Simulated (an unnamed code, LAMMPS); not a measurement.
# Glassy 40SiO2-28Al2O3-16Li2O-16SrO (mol %) (85 atoms) in motion, part 3 of 3

Wanted: a short trajectory of glassy 40SiO2-28Al2O3-16Li2O-16SrO (mol %) (85 atoms) with its pair distributions.

unnamed code; Kohn-Sham DFT, PBE, PAW (set soft_2), plane waves.

The cell: 10 Si, 14 Al, 8 Li, 4 Sr and 49 O. The quench rate of 6 K/ps far exceeds what a furnace or splat quench reaches. The network of bonds at the start is that of the classical potential that made the cell. Sampling is at Γ alone, for a cell whose shortest periodic width is 10 Å.

So far, density (g/cm³): step 4 (distances and neighbours late in the run) 3.11.

**5. Single point at the last frame (continued)**

Valence density in the ac plane at fractional y = 0.607, with atoms of Si and Al and Li and Sr and O within 0.2 Å of it. It is the smooth field of the valence electrons, not physical close to the nuclei.

Ten even steps from '_' (0.0 e/Å³) to '@' (6.4 e/Å³), each cell a mean:
```
____________________________________::##%%==____________
__::--::____________________....______::::..____________
..==##==..__________________::::________________________
__::==::..______________________________________________
________________________________________________________
____________..::::__________________________..====::____
__________..==%%**..________......__________--%%@@==____
__________..++@@**::______..::--::..________::++++::____
____________..--::..________::::::____________....______
________________________________________________________
....____________________________________________________
::--..________________________________________________..
::--..__________..----..________________________________
__..____________::####--________________________________
________________::++++::______________..________________
__::++::__________....____________..------..____________
__--##::__________________________::==----::____________
____..__......____________________..------::____..--==::
..____..--++--..____________________::::::..____::##@@++
..____..--++--..________________________________..**##==
________......____________________________________..::..
________________________________________________________
____..________________________________::::..____________
____________________________________::%%@@==..__________
```
Columns run along a (10.0 Å), rows up along c (10.0 Å). Atoms in or near the plane, at fractional coordinates: Si at (0.33, 0.25), Al at (0.25, 0.86), Li at (0.08, 0.32), Sr at (0.69, 0.29), O at (0.93, 0.21), O at (0.71, 0.99), O at (0.85, 0.72), O at (0.26, 0.69).

Electrostatic potential energy in the ac plane at fractional y = 0.607, with atoms of Si and Al and Li and Sr and O within 0.2 Å of it. With pseudopotentials it is smooth inside the atoms' cores, unlike the true potential.

Ten even steps from '0' (-40 eV) to '9' (11 eV), each cell a mean:
```
9989988889999988996103999999
9646876667899755799668999999
8313757766899755799999999999
8545767766899877899999999999
9999866667999999999999999999
9999986568999999998788743699
9999983127999987886567500399
9999983016777854566666622599
9999997567666665676666887778
8999999986676578987678886667
7899999987565689999999976556
5479999998766789999999986667
6579999984478999999999998888
9899999950059999999899999999
9878999962269999886568999999
8535899875689999851004899999
8435898621258999720001799999
8767877400037999730002798546
8998424510048999863136896102
9998424754579999988778997213
9999878988899999999999999878
8778999999999999999999999999
8657999999999999999658999999
8778999999999999996103999999
```
Columns run along a (10.0 Å; values clipped at the 3rd and 97th percentile), rows up along c (10.0 Å). Atoms in or near the plane, at fractional coordinates: Si at (0.33, 0.25), Al at (0.25, 0.86), Li at (0.08, 0.32), Sr at (0.69, 0.29), O at (0.93, 0.21), O at (0.71, 0.99), O at (0.85, 0.72), O at (0.26, 0.69).

Mean Löwdin charges: Al +1.26, Li +0.81, O -0.88, Si +1.66, Sr +1.84 e (they miss 1.1 % of the electrons, so they add up to more than the cell's charge).

Local excerpt of 9 atoms (numbers count through the whole input) about O42, whose charge lies farthest from its element's mean; x, y, z are measured from there.

```csv
atom,x,y,z,distance (Å),bonds,Löwdin charge (e),Fx,Fy,Fz (eV/Å)
O42,0.00,0.00,0.00,0.00,5,-1.08,-0.15,0.18,-0.07
Al14,-0.38,-1.66,-0.21,1.71,4,1.07,-0.60,-2.66,0.68
Li32,1.46,-0.21,1.10,1.85,3,0.79,-0.57,-0.44,1.03
Li30,1.40,-0.53,-1.53,2.14,5,0.80,0.21,0.16,0.32
Sr35,-2.39,0.03,0.83,2.53,8,1.88,-0.72,0.63,0.38
O53,2.53,0.35,-0.09,2.56,4,-0.97,1.15,1.78,-0.34
Sr34,0.97,2.45,-0.37,2.66,7,1.82,-0.33,-0.14,1.12
O59,-0.22,-1.88,-1.99,2.75,5,-1.02,0.69,-0.05,0.67
O65,-0.97,-1.51,2.18,2.83,3,-0.88,0.68,-0.58,1.03
```

The column of bonds counts only the pairs O-Al within 2.33 Å, O-Si within 2.12 Å, O-Li within 2.38 Å, O-Sr within 3.05 Å; other neighbours, such as metal atoms beside each other in a compound, aren't counted, and periodic images can show an atom twice.

**6. Results**

| Property | Result |
| --- | --- |
| mean temperature, second half | 591.4 K |
| temperature swing, second half | 35.44 K |
| slope of the conserved energy against time, by least squares | 0.1584 meV/atom/ps |
| free energy per atom | -677.7234 eV/atom |
| pressure | 3.116 GPa |
| r.m.s. force component | 1.01 eV/Å |
| gap (highest filled to lowest empty level) | 3.341 eV |
| wall time of the 2 DFT runs | 26 min |

Over the second half of 355 fs the temperature averages 591 K with swings of 35 K r.m.s. The conserved energy stays within 0.11 meV/atom, peak to peak. The run spans 0.35 ps, too short for its means to be equilibrium values. 74 % of the oxygens bridge two formers (Si and Al) and 12 % are non-bridging; 14 % join three. Filled and empty levels are parted by 3.34 eV (at Γ alone); a semilocal functional tends to put such gaps too low. In a disordered cell it changes from sample to sample, and tail or defect levels can set it.

**Limits.** The stress is far from hydrostatic: its diagonal is 5.0, 1.9, 2.4 GPa, compression counted positive. The pressure of 3.1 GPa is that of one thermal frame at a volume set beforehand, without the kinetic term.

Measured cost of this study's runs, whether or not they are used above (Sr4Li8Al14Si10O49, 85 atoms), on shared hosts:

| program | run | level | k-mesh | cutoff | hardware | wall time |
| --- | --- | --- | --- | --- | --- | --- |
| unnamed code | dynamics of 355 steps | PBE | 1×1×1 | 420 eV | 4 threads of Arm Neoverse V1 | 26 min |
| unnamed code | SCF and DOS | PBE | 1×1×1 | 420 eV | 4 threads of Arm Neoverse V1 | 14 s |

[Logs are printed without paths, hosts, clocks, repeated set-up lines and the standing remarks that a program may print on its own settings, such as how far it seeks lower states.]

[Hosts, paths, dates, database ids (printed as entryN), source tags and the programs' standing remarks are cut or masked in the printed files.]
